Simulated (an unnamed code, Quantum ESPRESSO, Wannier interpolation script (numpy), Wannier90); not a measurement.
# Spin Hall response of 1T WTe2 monolayer

Aim: the intrinsic spin Hall conductivity of 1T WTe2 monolayer and its change with filling.

Main program and level: unnamed code; PBE, plane waves, spinors with spin–orbit coupling; Wannier interpolation.

Most raw output is cut from this account.

## 1. Starting point

The cell holds 3 atoms: 1 W and 2 Te. Cell: a = 4.116 Å, b = 4.116 Å, c = 16.460 Å, α = 90.0°, β = 90.0°, γ = 120.0°. own sheet built from covalent radii, 13 A of vacuum; start for a relaxation. Vacuum lies along c.

Coordinates:

```cif
data_structure
_symmetry_space_group_name_H-M 'P 1'
_symmetry_Int_Tables_number 1
_cell_length_a 4.1160
_cell_length_b 4.1160
_cell_length_c 16.4600
_cell_angle_alpha 90.000
_cell_angle_beta 90.000
_cell_angle_gamma 120.000
_cell_volume 241.50
loop_
_atom_site_label
_atom_site_type_symbol
_atom_site_fract_x
_atom_site_fract_y
_atom_site_fract_z
_atom_site_occupancy
W1 W 0.00000 0.00000 0.50000 1
Te2 Te 0.33333 0.66667 0.60517 1
Te3 Te 0.66667 0.33333 0.39483 1
```

 

## 2. Coarse relaxation

The built sheet is only a guess, so atoms and in-plane cell are relaxed first, cheaply: no spin–orbit coupling and a coarse mesh. The height of the cell is held.

The input, input.yaml:

```yaml
crystal:
  lattice:
    - [4.116, 0.0, 0.0]
    - [-2.058, 3.564561, 0.0]
    - [0.0, 0.0, 16.46]
  atoms:
    - { symbol: W, position: [0.0, 0.0, 0.5] }
    - { symbol: Te, position: [0.33333333, 0.66666667, 0.60516556] }
    - { symbol: Te, position: [0.66666667, 0.33333333, 0.39483444] }
kpoints:
  mp_grid: { grid: [5, 5, 1] }
scf:
  occupations: { method: fermi_dirac, width: 0.05 }
  max_iter: 100
hamiltonian:
  xc: pbe
relax:
  adjacent_minimum: "off"
  f_tol: 0.05
  max_steps: 40
  cell: { fix: [c, alpha, beta] }
```

On the command line:

```console
$ dft run input.yaml --threads 4 --pin off --max-ram 10240MiB --backend cpu --events-out ev --progress --plain --runs-dir out
```

The job ended after 3.9 s (4 threads of Arm Neoverse V2, shared host; peak memory 0.52 GiB; 13 s of CPU time).

Relaxation path:

| step | energy less that of the first step (eV) | largest force component (eV/Å) | pressure (GPa) | volume (Å³) |
| --- | --- | --- | --- | --- |
| 1 | 0.0000 | 1.5098 | -4.77 | 241.50 |
| 2 | -0.5858 | 0.7453 | -0.67 | 225.30 |
| 3 | -1.0090 | 0.3390 | -0.77 | 202.63 |
| 4 | -1.2017 | 0.0154 | -0.23 | 181.70 |
| 5 | -1.2052 | 0.0035 | 0.13 | 177.22 |
| 6 | -1.2059 | 0.0001 | 0.00 | 178.60 |
| 7* | -1.2033 | 0.0009 | -0.01 | 178.60 |

Relaxation steps marked * repeat the geometry before them on a plane-wave basis chosen anew for their cell, so energy and pressure can jump there.

Forces are held to the 12 operations that the run works with; a distortion that breaks them can't arise in this run.

| cell as run | before | after | change |
| --- | --- | --- | --- |
| a (Å) | 4.116 | 3.540 | -14.0 % |
| b (Å) | 4.116 | 3.540 | -14.0 % |

The atoms that moved most (Å, along periodic axes as changes of fractional coordinates times the final cell, across vacuum about the mean position):

| atom | dx | dy | dz | length |
| --- | --- | --- | --- | --- |
| Te2 | 0.000 | 0.000 | 0.107 | 0.107 |
| Te3 | 0.000 | 0.000 | -0.107 | 0.107 |

The relaxed structure:

```xyz
3
Lattice="3.5397 0.0000 0.0000 -1.7698 3.0654 0.0000 0.0000 0.0000 16.4600" Properties=species:S:1:pos:R:3
W     0.0000    0.0000    8.2300
Te    0.0000    2.0436   10.0683
Te    1.7698    1.0218    6.3917
```

## 3. Relaxation

A finer mesh and a tighter force limit carry the relaxation on; a new start also renews the basis for the changed cell.

The input, input.yaml:

```yaml
crystal:
  lattice:
    - [3.5396738197, 0.0, 0.0]
    - [-1.7698369098, 3.065447449, 0.0]
    - [0.0, 0.0, 16.46]
  atoms:
    - { symbol: W, position: [0.0, 0.0, 0.5] }
    - { symbol: Te, position: [0.3333333333, 0.6666666667, 0.6116809802] }
    - { symbol: Te, position: [0.6666666667, 0.3333333333, 0.3883190198] }
kpoints:
  mp_grid: { grid: [8, 8, 1] }
scf:
  occupations: { method: fermi_dirac, width: 0.05 }
  max_iter: 100
hamiltonian:
  xc: pbe
relax:
  adjacent_minimum: "off"
  f_tol: 0.01
  max_steps: 60
  cell: { fix: [c, alpha, beta] }
```

It took 3 s on 4 threads; peak memory 0.48 GiB.

The steps of the relaxation:

| step | energy less that of the first step (eV) | largest force component (eV/Å) | pressure (GPa) | volume (Å³) |
| --- | --- | --- | --- | --- |
| 1 | 0.0000 | 0.1025 | 0.05 | 178.60 |
| 2 | 0.0006 | 0.2163 | -0.48 | 175.95 |
| 3 | -0.0031 | 0.0040 | -0.05 | 176.81 |
| 4 | -0.0034 | 0.0026 | 0.00 | 176.01 |
| 5* | -0.0031 | 0.0026 | 0.00 | 176.01 |

Relaxation steps marked * repeat the geometry before them on a plane-wave basis chosen anew for their cell, so energy and pressure can jump there. Relaxation step 2 was tried and not accepted.

Forces are held to the 12 operations that the run works with; a distortion that breaks them can't arise in this run.

| cell as run | before | after | change |
| --- | --- | --- | --- |
| a (Å) | 3.540 | 3.514 | -0.7 % |
| b (Å) | 3.540 | 3.514 | -0.7 % |

The atoms that moved most (Å, along periodic axes as changes of fractional coordinates times the final cell, across vacuum about the mean position):

| atom | dx | dy | dz | length |
| --- | --- | --- | --- | --- |
| Te3 | 0.000 | 0.000 | -0.023 | 0.023 |
| Te2 | 0.000 | 0.000 | 0.023 | 0.023 |

Final coordinates:

```xyz
3
Lattice="3.5139 0.0000 0.0000 -1.7570 3.0432 0.0000 0.0000 0.0000 16.4600" Properties=species:S:1:pos:R:3
W     0.0000    0.0000    8.2300
Te    0.0000    2.0288   10.0910
Te    1.7570    1.0144    6.3690
```

## 4. SCF on spinors

A spin Hall current needs spin–orbit coupling here, so the states are spinors from the start. The run fixes the density and the energy scale for the windows of the Wannier step. A path through the zone is solved too, as a test for the model.

The input, input.yaml:

```yaml
crystal:
  lattice:
    - [3.5139358576, 0.0, 0.0]
    - [-1.7569679288, 3.0431577199, 0.0]
    - [0.0, 0.0, 16.46]
  atoms:
    - { symbol: W, position: [0.0, 0.0, 0.5] }
    - { symbol: Te, position: [0.3333333333, 0.6666666667, 0.6130643203] }
    - { symbol: Te, position: [0.6666666667, 0.3333333333, 0.3869356797] }
kpoints:
  mp_grid: { grid: [7, 7, 1] }
  band_path:
    path:
      - [0.0, 0.0, 0.0]
      - [0.5, 0.0, 0.0]
      - [0.3333333333, 0.3333333333, 0.0]
      - [0.0, 0.0, 0.0]
    npoints: 15
scf:
  occupations: { method: fermi_dirac, width: 0.05 }
  n_extra_bands: 12
  max_iter: 120
hamiltonian:
  xc: pbe
magnetization:
  noncollinear: true
  spin_orbit: true
output:
  write_bands: true
  eigenvalues: true
checkpoint:
  write: ck
```

Wall time 17 s (4 threads); peak memory 1 GiB; 67 s of CPU time.

Numbers from this step:

```yaml
fermi_energy: 3.564 eV
```

The run, held to time reversal, converged; its Fermi energy lies at 3.56 eV on this program's zero.

## 5. Topological invariants

The run restarts from the converged density, follows the filled states over planes of the zone, and reads parities where the symmetry of the state allows it.

input.yaml, the sections that differ from step 4:

```yaml
kpoints:
  mp_grid: { grid: [7, 7, 1] }
checkpoint:
  read: ck
output:
  topological_invariants: true
# crystal, scf, hamiltonian, magnetization: as in step 4
```

Elapsed: 23 s, on 4 threads; peak memory 1.2 GiB; 88 s of CPU time.

Planes of the zone:

| normal | place | result |
| --- | --- | --- |
| b3 | centre | ν = 0 |

Odd-parity filled bands at the time-reversal-invariant points:

| k | odd bands |
| --- | --- |
| (0.0, 0.0, 0.0) | 20 |
| (0.0, 0.5, 0.0) | 24 |
| (0.5, 0.0, 0.0) | 24 |
| (0.5, 0.5, 0.0) | 24 |

The Z₂ index is 0: no edge states are protected by time reversal. But these bands overlap the next ones in energy by 0.07 eV, so the system conducts: the index belongs to the lowest 46 bands, and no quantised response follows.

## 6. Wannier functions

The dense sums are done on a tight-binding model made from this coarse mesh. The frozen window covers the Fermi energy, where the model has to be best; the outer window reaches high to give the trial orbitals states to project on.

Trial orbitals: W 6s, W 5d, Te 5s and Te 5p (28 spinor functions). The windows are counted from the Fermi energy of the run before: outer to 10.0 eV above it, frozen to 3.0 eV.

Changes to input.yaml since step 5:

```diff
@@ -23,2 +23,10 @@
 output:
-  topological_invariants: true
+  wannier:
+    kmesh: [5, 5, 1]
+    projections:
+      - { species: W, l: s, shell: 6 }
+      - { species: W, l: d, shell: 5 }
+      - { species: Te, l: s, shell: 5 }
+      - { species: Te, l: p, shell: 5 }
+    seedname: w
+    disentanglement: { window: [-10.34, 13.56], frozen_window: [-10.34, 6.51] }
```

Elapsed: 15 s, on 4 threads; peak memory 0.93 GiB; 55 s of CPU time.

The run warns that some states missed the solver's threshold; the test on the path below shows whether that reached the model.

The run wrote the overlaps, projections and energies for the next step.

## 7. Berry-phase sums

The spin Berry curvature peaks sharply where spin–orbit coupling splits states near the Fermi energy, so the sum is repeated on finer meshes, and a temperature smooths the occupation step.

A script picks the subspace from the projections, lowers the spread by a short descent, and takes spin and orbital operators from the orthonormalised projections. Pairs of states closer than 0.02 eV are damped in the spin and orbital sums (the key broadening serves the optics alone). Meshes are rounded to multiples of the Wannier mesh, and the results are averaged over the point group, which imposes its zeros and equalities. The tops of the windows are set anew from the energies on the Wannier mesh. The cell holds 16.5 Å along the normal, vacuum included. Logs give S/cm of that cell; tables and results give the sheet's conductance, and components with a current or field along the normal have no meaning.

The input, berry.in:

```
seed = w
model = projections
fermi_energy = 3.56406
temperature = 100
threads = 4
electrons = 18
meshes = 55 55 1  115 115 1  170 170 1
reduce_mesh = true
outer_window = -10.34 13.03
frozen_window = -10.34 6.56
subspace_iterations = 15
spread_steps = 150
start = atomic
broadening = 0.1
bands_file = bands.tsv
path = 0 0 0  0.5 0 0  0.33333333 0.33333333 -0  0 0 0
check_window = 1.5
```

On the command line:

```console
$ python berry.py berry.in
```

It took 6.5 s on 4 threads; peak memory 0.15 GiB; 14 s of CPU time.

The model follows the run's bands within 1.5 eV of the Fermi energy to 45 meV r.m.s. and 195 meV at worst, inside the 50 and 400 meV that were set as limits.

Wannier model against the run's bands. The electronic bands at the labelled points (eV, zero at the Fermi level of the self-consistent run; # counts the bands kept):

| point | #11 | #12 | #13 | #14 | #15 | #16 | #17 | #18 |
| --- | --- | --- | --- | --- | --- | --- | --- | --- |
| Γ | -0.69 | -0.69 | -0.68 | -0.68 | 0.67 | 0.67 | 1.49 | 1.49 |
| 0.47 of the way | -1.50 | -1.50 | -1.27 | -1.26 | 0.35 | 0.35 | 1.17 | 1.18 |
| M | -2.03 | -2.03 | -0.94 | -0.94 | 0.81 | 0.82 | 1.15 | 1.17 |
| 0.53 of the way | -2.88 | -2.88 | -0.69 | -0.69 | 0.76 | 0.76 | 1.13 | 1.14 |
| K | -3.50 | -3.50 | 0.08 | 0.08 | 0.23 | 0.24 | 0.71 | 0.73 |
| 0.53 of the way | -1.83 | -1.83 | -0.88 | -0.88 | 0.16 | 0.16 | 0.94 | 0.95 |
| Γ | -0.69 | -0.69 | -0.68 | -0.68 | 0.67 | 0.67 | 1.49 | 1.49 |

The same for DFT:

| point | #11 | #12 | #13 | #14 | #15 | #16 | #17 | #18 |
| --- | --- | --- | --- | --- | --- | --- | --- | --- |
| Γ | -0.69 | -0.69 | -0.68 | -0.68 | 0.67 | 0.67 | 1.49 | 1.49 |
| M | -2.06 | -2.06 | -0.97 | -0.97 | 0.90 | 0.90 | 1.35 | 1.35 |
| K | -3.43 | -3.43 | 0.06 | 0.06 | 0.20 | 0.20 | 0.64 | 0.64 |
| Γ | -0.69 | -0.69 | -0.68 | -0.68 | 0.67 | 0.67 | 1.49 | 1.49 |

On the meshes from coarse to fine the spin Hall component z:xy at 100 K reads -1.746, -1.840 and -1.831 (hbar/e) e²/h. The last step changes it by under 1 %, so at the Fermi energy the sum has settled for this model.

T = 100 K, mesh [170, 170, 1]. Table of spin Hall conductivity, z:xy by shift of the Fermi energy, zero at the neutral filling:

| shift of the Fermi energy (eV) | spin Hall conductivity, z:xy ((hbar/e) e²/h) |
| --- | --- |
| -1.50 | -1.09 |
| -1.40 | -1.38 |
| -1.30 | -1.51 |
| -1.20 | -0.887 |
| -1.10 | -0.802 |
| -1.00 | -0.487 |
| -0.90 | -0.4 |
| -0.80 | -0.437 |
| -0.65 | -0.553 |
| -0.55 | -0.657 |
| -0.45 | -0.815 |
| -0.35 | -1.05 |
| -0.25 | -1.36 |
| -0.15 | -1.69 |
| -0.05 | -1.89 |
| 0.00 | -1.83 |
| 0.05 | -1.46 |
| 0.15 | -0.795 |
| 0.25 | -0.627 |
| 0.35 | -0.604 |
| 0.45 | -1.03 |
| 0.55 | -1.45 |
| 0.65 | -1.02 |
| 0.80 | 0.16 |
| 0.90 | 1.01 |
| 1.00 | 1.33 |
| 1.10 | 0.81 |
| 1.20 | 0.197 |
| 1.30 | 0.348 |
| 1.40 | 0.053 |
| 1.50 | 0.006 |

## 8. Size in conductance quanta

The log gives -431.0 (ħ/e) × S/cm for a cell 16.46 Å high. A sheet's conductance is that value times the height: -431.0 S/cm × 16.46×10⁻⁸ cm = -7.094×10⁻⁵ S. One quantum is e²/h = 3.874×10⁻⁵ S, so the sheet carries -1.831 (ħ/e) × e²/h, whatever the vacuum.

## 9. What came out

```yaml
spin_hall_conductivity_z_xy_spin_current_field_at_100_k: -1.831 (hbar/e) e²/h
wannier_functions: 28, miss along the path 45 meV r.m.s. near the Fermi energy
direct_gap_above_the_lowest_46_bands: open
z_index_of_the_sheet: 0
```

**Reading.** The spin Hall conductivity z:xy is -1.83 (hbar/e) e²/h. Within ±1.0 eV this spin Hall component is largest in size, about -1.9, with the Fermi energy shifted by -0.05 eV, and it changes sign in that range; away from zero shift the mesh wasn't checked. The Z₂ index is 0: no edge states are protected by time reversal. But these bands overlap the next ones in energy by 0.07 eV, so the system conducts: the index belongs to the lowest 46 bands, and no quantised response follows. Only the intrinsic part is computed; wherever there are carriers, scattering adds side-jump and skew parts of either sign.

[Logs and program files are shortened in this print: banners, set-up blocks, solver, clock and traceback lines can be left out without a mark of their own.]

[Logs are printed without paths, hosts, clocks, repeated set-up lines and the standing remarks that a program may print on its own settings, such as how far it seeks lower states.]

[Hosts, paths, dates, database ids (printed as entryN), source tags and the programs' standing remarks are cut or masked in the printed files.]

[Where a cell is said to come from a database of computed structures, the database is the Materials Project.]

[Lattice constants of own cells that a recipe calls measured were typed without a cited source.]

[This study's Quantum ESPRESSO runs used version 7.5.]
